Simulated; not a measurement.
# Effective band structure of SrMgAl4Si4 (Mg on 50 % of the Sr sites, one arrangement), part 2 of 2

Wanted: the spectral function A(k,E) of SrMgAl4Si4 (Mg on 50 % of the Sr sites, one arrangement) along the parent's path.

DFT, PBEsol, plane-wave PAW, default files, scalar-relativistic.

So far: The starting structure; Effective bands.

The structure was built from a prototype and need not be the compound's stable phase.

## Step 2: Effective bands (continued)

Maxima picked by a test of local sharpness, so broad peaks and shoulders can be missing; peaks within 0.45 eV of a curve's cut are left out. Valence peaks, by row:

| photon energy (eV) | binding energy (eV) | height (% of the maximum within 13 eV) | main shell | its share (%) |
| --- | --- | --- | --- | --- |
| 21.2 | 8.65 | 43.16 | Si 3s | 57.02 |
| 21.2 | 7.75 | 56.13 | Si 3s | 76.4 |
| 21.2 | 5.45 | 55.22 | Al 3s | 42.61 |
| 21.2 | 4.25 | 61.07 | Si 3p | 40.17 |
| 21.2 | 2.45 | 77.18 | Si 3p | 56.92 |
| 21.2 | 1.6 | 90.26 | Si 3p | 55.83 |
| 21.2 | 1.1 | 100 | Si 3p | 59.75 |
| 60 | 16.9 | 58.57 | Sr 4p | 94.81 |
| 60 | 7.7 | 76.14 | Si 3s | 71.85 |
| 60 | 5.45 | 58.15 | Si 3p | 46.77 |
| 60 | 4.25 | 70.16 | Si 3p | 46.08 |
| 60 | 2.45 | 94.55 | Si 3p | 61.22 |
| 60 | 1.9 | 90.93 | Si 3p | 67.11 |
| 60 | 1.6 | 92.63 | Si 3p | 71.69 |
| 60 | 1.1 | 100 | Si 3p | 78.73 |
| 1487 | 16.9 | 511.3 | Sr 4p | 99.62 |
| 1487 | 7.7 | 100 | Si 3s | 89.69 |
| 1487 | 5.45 | 47.23 | Al 3s | 56.63 |
| 1487 | 4.3 | 54.93 | Si 3s | 47.06 |
| 1487 | 3 | 34.33 | Si 3p | 32.92 |
| 1487 | 2.45 | 41.36 | Si 3p | 36.33 |
| 1487 | 1.9 | 38.5 | Si 3p | 41.15 |
| 1487 | 1.65 | 37.78 | Si 3p | 45.01 |
| 1487 | 1.15 | 37.29 | Si 3p | 54.35 |
| 8048 | 16.9 | 427.6 | Sr 4p | 99.63 |
| 8048 | 7.7 | 100 | Si 3s | 92.26 |
| 8048 | 5.45 | 39.61 | Al 3s | 64.46 |
| 8048 | 4.6 | 47.07 | Si 3s | 52.32 |
| 8048 | 4.35 | 47.1 | Si 3s | 56.35 |
| 8048 | 2.5 | 25.11 | Si 3s | 52.34 |
| 8048 | 1.9 | 21.75 | Si 3s | 45.56 |
| 8048 | 1.15 | 17.28 | Si 3s | 43.79 |
| 8048 | 0.2 | 9.242 | Al 3s | 39.14 |

The intensity has structure finer than the step of the table below, so its rows give means over 1 eV, whole bins alone (the curve runs from -18.8 to 1.43 eV). Peaks (eV: height): Mg L2,3 -8.3: 37.0, -4.6: 99.7, -1.8: 99.9; Si K-beta -1.5: 99.9; Si K-beta, E along x -1.8: 90.6; Si K-beta, E along y -1.7: 90.4; Si K-beta, E along z -1.3: 122.

Shapes are the site's partial DOS without matrix elements, which overweights lines from ligand s bands. The intensity by emission energy less the core level's binding energy, zero at the Fermi level; means over each step; 7 of 11 lines; values in % of the unpolarised maximum:

| emission energy less the core level's binding energy (eV) | Mg L2,3 | Si K-beta | Si K-beta, E along x | Si K-beta, E along y | Si K-beta, E along z | Si L2,3 | Al K-beta |
| --- | --- | --- | --- | --- | --- | --- | --- |
| -18 | 0.360 | 0.858 | 0.833 | 0.825 | 0.915 | 0.522 | 1.11 |
| -17 | 0.814 | 1.68 | 1.62 | 1.63 | 1.79 | 1.20 | 2.12 |
| -16 | 0.518 | 1.08 | 1.04 | 1.06 | 1.13 | 0.724 | 1.44 |
| -15 | 0.401 | 0.603 | 0.587 | 0.593 | 0.628 | 0.537 | 1.01 |
| -14 | 0.518 | 0.564 | 0.549 | 0.551 | 0.590 | 0.685 | 1.14 |
| -13 | 0.812 | 0.668 | 0.644 | 0.645 | 0.715 | 1.06 | 1.57 |
| -12 | 1.77 | 0.944 | 0.876 | 0.874 | 1.08 | 2.10 | 2.61 |
| -11 | 9.17 | 1.88 | 1.57 | 1.56 | 2.51 | 8.72 | 6.35 |
| -10 | 24.2 | 4.10 | 3.51 | 3.49 | 5.31 | 29.4 | 18.4 |
| -9 | 31.5 | 5.81 | 5.62 | 5.63 | 6.17 | 57.3 | 38.8 |
| -8 | 33.1 | 5.57 | 5.80 | 5.82 | 5.08 | 91.2 | 54.3 |
| -7 | 11.5 | 6.95 | 7.69 | 7.75 | 5.41 | 36.4 | 29.0 |
| -6 | 29.5 | 23.2 | 26.8 | 27.1 | 15.7 | 9.80 | 21.2 |
| -5 | 86.5 | 44.7 | 47.4 | 47.8 | 39.0 | 23.9 | 37.4 |
| -4 | 85.5 | 52.4 | 51.8 | 51.7 | 53.8 | 29.0 | 57.6 |
| -3 | 70.0 | 70.1 | 70.8 | 70.5 | 69.1 | 16.5 | 88.0 |
| -2 | 91.3 | 93.2 | 89.1 | 88.7 | 102 | 14.1 | 91.1 |
| -1 | 61.7 | 88.4 | 78.3 | 79.1 | 107 | 8.63 | 55.5 |
| 0 | 13.1 | 34.9 | 32.7 | 32.7 | 38.7 | 2.92 | 18.2 |

Window up to 3.3 eV. Shell moments, by row:

| element | shell | occupied states an atom | centre of occupied part (eV) | rms width of occupied part (eV) | centre up to the window's top (eV) | rms width up to the window's top (eV) |
| --- | --- | --- | --- | --- | --- | --- |
| Al | 3s | 0.8481 | -6.03 | 2.719 | -2.997 | 4.396 |
| Al | 3p | 1.967 | -4.527 | 3.012 | -1.988 | 4.023 |
| Mg | 3s | 0.5686 | -4.422 | 2.757 | -1.128 | 3.545 |
| Mg | 3p* | 0.3117 | -2.255 | 1.968 | 1.636 | 1.847 |
| Si | 3s | 1.319 | -7.072 | 2.553 | -5.646 | 4.039 |
| Si | 3p | 3.473 | -2.926 | 2.311 | -2.029 | 2.868 |
| Sr | 5s | 0.4242 | -5.805 | 3.257 | -3.077 | 4.652 |
| Sr | 4p | 5.771 | -16.91 | 0.08979 | -16.91 | 0.08979 |
| Sr | 5p | 0.1857 | -4.987 | 2.861 | -4.294 | 3.433 |
| Sr | 4d* | 0.3113 | -2.252 | 1.964 | 1.638 | 1.845 |

Recipe: projected DOS times atomic cross section and asymmetry factor (linear light, 0° from the polarisation), occupied states only, Fermi edge at 20 K, a Lorentzian width of 0.05 eV growing by 0.05 eV per eV of binding energy, and a resolution of 0.15 eV. Curves are cut 10 eV under the photon energy, above any shell that the free atom's threshold puts out of reach, or at the lower edge of the window: 11.2 eV at 21.2 eV, 18.8 eV at 60 eV, 18.8 eV at 1486.7 eV and 18.8 eV at 8047.8 eV. A star in tables and legends marks shells that hold the states left over by the projection (1.6 % of the filled ones), a stand-in for orbitals that the files don't project on. Matrix elements of the solid and inelastic losses aren't modelled, nor non-dipole terms, which matter above 3 keV.

How the area divides among the shells (%):

| shell | 21.2 eV | 60 eV | 1486.7 eV | 8047.8 eV |
| --- | --- | --- | --- | --- |
| Al 3s | 16.9 | 10.2 | 8.4 | 9.5 |
| Al 3p | 4.4 | 14.6 | 1.4 | 0.2 |
| Mg 3s | 2.3 | 0.9 | 0.7 | 0.8 |
| Si 3s | 22.0 | 21.7 | 20.0 | 24.5 |
| Si 3p | 38.7 | 39.8 | 5.8 | 1.0 |
| Sr 4p | 0.0 | 12.2 | 62.7 | 62.4 |
| Sr 4d* | 14.7 | 0.1 | 0.4 | 0.1 |

Cross sections used, in Mb an electron:

| shell | 21.2 eV | 60 eV | 1486.7 eV | 8047.8 eV |
| --- | --- | --- | --- | --- |
| Al 3s | 0.15 | 0.11 | 3.5e-4 | 4.3e-6 |
| Al 3p | 0.070 | 0.084 | 4.0e-5 | 1.0e-7 |
| Mg 3s | 0.12 | 0.058 | 1.8e-4 | 2.0e-6 |
| Si 3s | 0.13 | 0.15 | 5.3e-4 | 7.1e-6 |
| Si 3p | 0.15 | 0.13 | 8.8e-5 | 2.4e-7 |
| Sr 4p | - | 0.13 | 0.0018 | 2.3e-5 |
| Sr 4d* | 2.5 | 0.017 | 2.4e-4 | 5.6e-7 |

States with weight above 0.08 nearest the zero at Γ of the zone, within the window kept, -9.0 to 3.6 eV (levels that the program groups as degenerate share a row):

| E (eV) | weight, total |
| --- | --- |
| -1.26 | 0.97 |
| -1.25 | 0.95 |
| -0.11 | 0.84 |
| 0.29 | 0.85 |
| 0.31 | 0.99 |
| 0.49 | 0.16 |
| 0.66 | 0.17 |
| 0.92 | 0.73 |
| 1.15 | 0.22 |
| 1.32 | 0.47 |

States with weight above 0.08 nearest the zero at M of the zone, within the window kept, -9.0 to 3.6 eV (levels that the program groups as degenerate share a row):

| E (eV) | weight, total |
| --- | --- |
| -2.46 | 0.97 |
| -2.41 | 0.41 |
| -2.22 | 0.20 |
| -1.19 | 0.09 |
| -0.99 | 0.94 |
| -0.34 | 0.93 |
| 1.03 | 0.15 |
| 1.19 | 0.36 |
| 2.40 | 0.86 |
| 2.55 | 0.68 |

States with weight above 0.08 nearest the zero at K of the zone, within the window kept, -9.0 to 3.6 eV (levels that the program groups as degenerate share a row):

| E (eV) | weight, total |
| --- | --- |
| -2.92 | 0.34 |
| -2.50 | 0.39 |
| -2.50 | 0.87 |
| -2.28 | 0.61 |
| -2.14 | 0.52 |
| -1.79 | 0.15 |
| -1.36 | 0.12 |
| 0.66 | 0.65 |
| 1.67 | 0.16 |
| 2.73 | 0.11 |

States with weight above 0.08 nearest the zero at A of the zone, within the window kept, -9.0 to 3.6 eV (levels that the program groups as degenerate share a row):

| E (eV) | weight, total |
| --- | --- |
| -2.12 | 0.31 |
| -1.03 | 0.99 |
| -1.01 | 0.99 |
| -0.25 | 0.37 |
| -0.20 | 0.92 |
| -0.18 | 0.67 |
| 0.73 | 0.97 |
| 1.97 | 0.61 |
| 2.09 | 0.59 |
| 2.14 | 0.96 |

The largest force component on a free atom is 0.008 eV/Å, so the atoms are at rest for these settings too. At the Fermi level the DOS is 3.10 states/eV a cell, and on the broadened curves Si 3p holds 52 % of the total there.

## Step 3: Other settings: kpoints.mp_grid.grid = [9, 9, 6]

This step: DFT, PBEsol, plane-wave PAW, default files, scalar-relativistic; changed: kpoints.mp_grid.grid = [9, 9, 6].

Some settings are changed to see whether the read-outs move.

input.yaml reads:

```yaml
crystal:
  lattice:
    - [-4.1235047686, 0.0, 6.9643702288]
    - [-4.1235047686, 0.0, -6.9643702288]
    - [4.1235047686, -7.1421197645, 0.0]
  atoms:
    - { symbol: Mg, position: [0.5, 0.5, 0.5] }
    - { symbol: Sr, position: [0.5, 0.5, 0.0] }
    - { symbol: Sr, position: [0.0, 0.0, 0.5] }
    - { symbol: Mg, position: [0.0, 0.0, 0.0] }
    - { symbol: Si, position: [0.4597984054, 0.1984864372, 0.170915739] }
    - { symbol: Si, position: [0.4672708921, 0.2109711749, 0.6607315966] }
    - { symbol: Si, position: [0.9672708921, 0.7109711749, 0.1607315966] }
    - { symbol: Si, position: [0.9597984054, 0.6984864372, 0.670915739] }
    - { symbol: Si, position: [0.5327291079, 0.7890288251, 0.3392684034] }
    - { symbol: Si, position: [0.5402015946, 0.8015135628, 0.829084261] }
    - { symbol: Si, position: [0.0402015946, 0.3015135628, 0.329084261] }
    - { symbol: Si, position: [0.0327291079, 0.2890288251, 0.8392684034] }
    - { symbol: Al, position: [0.6494827211, 0.0149085123, 0.1676962468] }
    - { symbol: Al, position: [0.6461003625, 0.0220255344, 0.6659366712] }
    - { symbol: Al, position: [0.1461003625, 0.5220255344, 0.1659366712] }
    - { symbol: Al, position: [0.1494827211, 0.5149085123, 0.6676962468] }
    - { symbol: Al, position: [0.3538996375, 0.9779744656, 0.3340633288] }
    - { symbol: Al, position: [0.3505172789, 0.9850914877, 0.8323037532] }
    - { symbol: Al, position: [0.8505172789, 0.4850914877, 0.3323037532] }
    - { symbol: Al, position: [0.8538996375, 0.4779744656, 0.8340633288] }
kpoints:
  mp_grid: { grid: [9, 9, 6] }
scf:
  occupations: { method: fermi_dirac, width: 0.05 }
  n_extra_bands: 22
hamiltonian:
  xc: pbesol
  pseudopotentials: { kind: paw }
output:
  forces: true
  stress: true
  eigenstates:
    kpoints:
      - [0.0, 0.0, 0.0]
      - [-0.125, -0.125, 0.0]
      - [-0.25, -0.25, 0.0]
      - [-0.375, -0.375, 0.0]
      - [-0.5, -0.5, 0.0]
      - [-0.4166665, -0.4166665, -0.333333]
      # [... 8 more points ...]
      - [0.0833335, 0.0833335, -0.333333]
      - [0.166667, 0.166667, 0.333334]
    e_range: [-9.0, 4.0]
    unfold: { supercell_matrix: [[-1, 0, 1], [-1, 0, -1], [0, -2, 0]] }
```

The run is started by

```
> dft run input.yaml --threads 4 --pin off --max-ram 12288MiB --backend cpu --events-out ev --progress --plain --runs-dir out
```

Numbers of over 12 decimals in the logs are rounded to 6 here.

The program printed:

```text
[...]
Crystal: 20 atoms, lattice volume = 410.209 Å³
Basis set: ecut = 420 eV, 8029 PW (Γ), exchange–correlation on 120×120×120 points (8 copies of the dense FFT grid, shifted against one another)
Bands: 70, of which v1, the nominal top of the filled ones, is band 48 counted from 1 (47 counted from 0)
Symmetry: 4 space group operations
[...]
k-points: 244 of 486
[...]
SCF iter   1: F=—  HF=-19979.496989 eV  |F-HF|=—  |Δ(HF+E_count)|=         —  Δρ=2.56e-3  dr2=4.55e-2  ethr=1.77e-3  ⟨swp⟩=8.0  Hψ=92236  notcnv=0  defer=824
[...]
SCF iter   7: F=-19979.487541 eV  HF=-19979.487541 eV  |F-HF|=6.11e-8  |Δ(HF+E_count)|=   5.68e-9  Δρ=2.61e-6  dr2=9.87e-8  ethr=1.04e-10  ⟨swp⟩=12.5  Hψ=103926  notcnv=0
SCF 1 converged in 7 iterations: F = -19979.487541 eV  dr2 = 9.87e-8
[...]
NSCF: frozen V_eff on 16 k-points
SCF converged after 7 iterations
Free energy (F): -19979.487541 eV
[...]
Internal energy: -19979.462871 eV  (E = F + TS)
E sigma→0 (E₀):  -19979.475206 eV
Entropy (-TS):   -0.024670 eV (-1.233 meV/atom)
Fermi energy:    6.862276 eV
[...]
--- Forces (eV/Å), atoms counted from 1 ---
  atom   1  Mg    -0.00000000    -0.00000000     0.00000000
  atom   2  Sr     0.00000000     0.00000000     0.00000000
  atom   3  Sr     0.00000000     0.00000000     0.00000000
  atom   4  Mg     0.00000000     0.00000000    -0.00000000
  atom   5  Si    -0.00808298     0.00313415     0.00427383
  atom   6  Si    -0.00641916    -0.00255716     0.00136401
  atom   7  Si    -0.00641916    -0.00255716     0.00136401
  atom   8  Si    -0.00808298     0.00313415     0.00427383
  atom   9  Si     0.00641916     0.00255716    -0.00136401
  atom  10  Si     0.00808298    -0.00313415    -0.00427383
  atom  11  Si     0.00808298    -0.00313415    -0.00427383
  atom  12  Si     0.00641916     0.00255716    -0.00136401
  atom  13  Al    -0.00731151     0.00220904     0.01016609
  atom  14  Al    -0.00326100    -0.00108376     0.00695851
  atom  15  Al    -0.00326100    -0.00108376     0.00695851
  atom  16  Al    -0.00731151     0.00220904     0.01016609
  atom  17  Al     0.00326100     0.00108376    -0.00695851
  atom  18  Al     0.00731151    -0.00220904    -0.01016609
  atom  19  Al     0.00731151    -0.00220904    -0.01016609
  atom  20  Al     0.00326100     0.00108376    -0.00695851
  max |Σ_I F_I| component: 4.34e-18 eV/Å
--- Stress (GPa, compression-positive) ---
       -0.355974       0.442032      -0.285671
        0.442032       0.165258       0.171939
       -0.285671       0.171941       1.286766
  P = ⅓ Tr σ = 0.3654 GPa (3.654 kbar)
--- Band table (eV; the first three rows and the last of 244) ---
  k-point 0: bands = [... 44 lower, 5.8913, 6.5179, 6.7463, 7.1432, 7.1711, 7.2984, 7.3426, 7.5141, ... 18 higher]
  k-point 1: bands = [... 44 lower, 5.9200, 6.5627, 6.6312, 6.8740, 7.0300, 7.7000, 7.7419, 7.8801, ... 18 higher]
  k-point 2: bands = [... 44 lower, 5.9094, 6.0891, 6.7020, 6.7752, 6.9185, 7.8036, 7.8055, 7.9836, ... 18 higher]
  k-point 243: bands = [... 44 lower, 5.6605, 5.8291, 5.9589, 6.5126, 7.4441, 7.5098, 7.6699, 8.3502, ... 18 higher]
```

Run time: 77 s. Hardware: 4 threads of AMD EPYC 9R14 (Zen 4), shared host; peak memory 4.4 GiB.

Numbers from this step:

```yaml
free_energy: -19979.4875 eV
energy_at_zero_smearing: -19979.4752 eV
smearing_term_ts: 0.02467 eV
fermi_energy: 6.862 eV
pressure: 0.3654 GPa
```

A(k,E), total over k along the path and E. Zero: Fermi level.

Ten even steps from '_' (0.01 eV⁻¹) to '@' (4.35 eV⁻¹), each cell a mean:
```
==**====--::::++==**====::++--__..--..
@@@@==::::::__++--**@@==--++::::__....
##--==::--..____##--##%%%%==--....==--
..--__..__==__::::**....::....::__----
==--____....____....==....--::--**++--
**..--____..::..____**----__::==++____
++**..--..________++++**++..__________
..::++::::______::::....--::--....____
**::..::--______----**%%**++__==++--::
..::::--__::..--..--....__--++....::==
__::==--++==**--::..____..::==++++==__
__....__------__----____::--....::....
______::....__--..______::--::____::::
____::--__::__--____________::____..::
____::..--------++____::____..--____::
....::..__..**::........______....::==
::..__::----__..__..::________--++==::
______________________________________
______________________________________
______..______::________________....__
__..--..----**__::..__________--::::**
::..____::--______..::::____--__::--__
```
Columns: k along the path (Å⁻¹) from 0 to 4.24 (not evenly spaced); rows upwards: E (eV) from -8.7 to 3.59.

Peaks of A(k,E) at the labelled points: for each region the eleven nearest the zero at most, each over 6 % of that point's highest, and the highest may be left out; weight and spread sum the levels within three half widths or 0.3 eV, so near peaks share levels. Peaks of the spectral function, the first 40 of 64 rows:

| point | weight on | E (eV) | A (1/eV) | weight near the peak | rms spread of levels (eV) |
| --- | --- | --- | --- | --- | --- |
| Γ | total | -5.1 | 1.236 | 0.369 | 0 |
| Γ | total | -1.26 | 6.285 | 2.031 | 0.031 |
| Γ | total | -0.12 | 3.114 | 0.837 | 0 |
| Γ | total | 0.3 | 6.184 | 1.995 | 0.051 |
| Γ | total | 0.9 | 2.847 | 1.123 | 0.145 |
| Γ | total | 1.16 | 1.67 | 1.422 | 0.185 |
| Γ | total | 1.3 | 2.029 | 0.695 | 0.081 |
| Γ | total | 2.16 | 3.524 | 1.563 | 0.118 |
| Γ | total | 2.64 | 6.329 | 3.571 | 0.135 |
| Γ | total | 3.28 | 3.329 | 0.89 | 0 |
| M | total | -8.66 | 3.218 | 0.999 | 0.001 |
| M | total | -7.78 | 3.176 | 0.997 | 0.019 |
| M | total | -5.8 | 3.261 | 1.011 | 0.006 |
| M | total | -4.6 | 3.111 | 0.96 | 0 |
| M | total | -3.12 | 3.089 | 0.917 | 0 |
| M | total | -2.46 | 4.867 | 1.938 | 0.091 |
| M | total | -1 | 3.368 | 1.093 | 0.052 |
| M | total | -0.34 | 3.065 | 0.928 | 0 |
| M | total | 1.18 | 1.383 | 0.519 | 0.072 |
| M | total | 2.42 | 3.54 | 1.539 | 0.071 |
| M | total | 3.46 | 2.833 | 1.004 | 0.079 |
| K | total | -4.64 | 3.441 | 0.997 | 0.03 |
| K | total | -3.74 | 0.495 | 0.112 | - |
| K | total | -2.92 | 1.422 | 0.341 | 0 |
| K | total | -2.5 | 4.56 | 1.871 | 0.102 |
| K | total | -2.28 | 3.272 | 2.385 | 0.148 |
| K | total | -1.82 | 0.806 | 0.149 | 0 |
| K | total | -1.38 | 0.51 | 0.121 | 0 |
| K | total | 0.66 | 2.103 | 0.652 | 0 |
| K | total | 1.66 | 0.575 | 0.164 | 0 |
| K | total | 2.76 | 0.56 | 0.187 | 0.065 |
| K | total | 3.38 | 1.773 | 0.618 | 0.091 |
| A | total | -3.54 | 2.532 | 0.765 | 0 |
| A | total | -2.96 | 2.533 | 0.869 | 0.046 |
| A | total | -2.12 | 1.12 | 0.309 | 0 |
| A | total | -1.02 | 6.424 | 2.054 | 0.024 |
| A | total | -0.2 | 6.076 | 1.951 | 0.022 |
| A | total | 0.72 | 3.215 | 0.969 | 0 |
| A | total | 2.12 | 5.517 | 2.62 | 0.135 |
| A | total | 2.38 | 2.902 | 1.88 | 0.159 |

Levels are drawn here with a half width of 0.1 eV, so heights of A(k,E) don't compare between steps with other widths.

The free energy moves by 0.3 meV an atom against the base run.

## Step 4: Results

| Property | Result |
| --- | --- |
| least gap of the main run, on its meshes and path | under 0.05 eV or none |
| weight of the stored levels near the edges (6 eV each way at most) held by levels of under half a state | 18 %, in 10.0 levels a point |
| strongest listed peak within 13 eV of the zero, at 1486.7 eV | 7.7 eV binding, mostly Si 3s |
| strongest listed peak within 13 eV of the zero, at 21.2 eV | 1.1 eV binding, mostly Si 3p |

In SrMgAl4Si4 (Mg on 50 % of the Sr sites, one arrangement), 52 % of the unfolded weight of the stored levels near the edges (6 eV each way at most) lies in levels of weight 0.8 or more, which follow one band of the small cell, and 18 % in levels under 0.5; close or degenerate levels can share a band's weight without a visible splitting, and the cell has no clear gap on its mesh. At 21.2 eV the valence spectrum has its highest listed peaks within 10.8 eV at 1.1 eV (Si 3p), 1.6 eV (Si 3p), 2.5 eV (Si 3p), 4.2 eV (mixed, Si 3p leading) and 7.8 eV (Si 3s). At 1486.7 eV the valence spectrum has its highest listed peaks within 13 eV at 1.9 eV (mixed, Si 3p leading), 2.5 eV (mixed, Si 3p leading), 4.3 eV (mixed, Si 3s leading), 5.5 eV (Al 3s) and 7.7 eV (Si 3s), and the deeper Sr 4p line at 16.9 eV is higher still (without the spin–orbit splitting that a measurement shows). The shell named is the one with most of the intensity, cross sections included, not always the one with most states there. Runs of this task that aren't shown: a run on the same cell and settings as one shown. Point labels of the unfolded spectra are those of the small cell's ideal zone; band tables of other cells use their own zones, and a strained cell shifts the points a little. In an ordered cell, fractional weights come from the new period, which folds the small cell's bands onto each other and mixes them.

[Logs are printed without paths, hosts, clocks, repeated set-up lines and the standing remarks that a program may print on its own settings, such as how far it seeks lower states.]

[Hosts, paths, dates, database ids (printed as entryN), source tags and the programs' standing remarks are cut or masked in the printed files.]

[Maps of the electrostatic potential energy from the program leave out the sawtooth potential of an applied field or a dipole correction, so their vacuum need not be flat; work functions include it.]
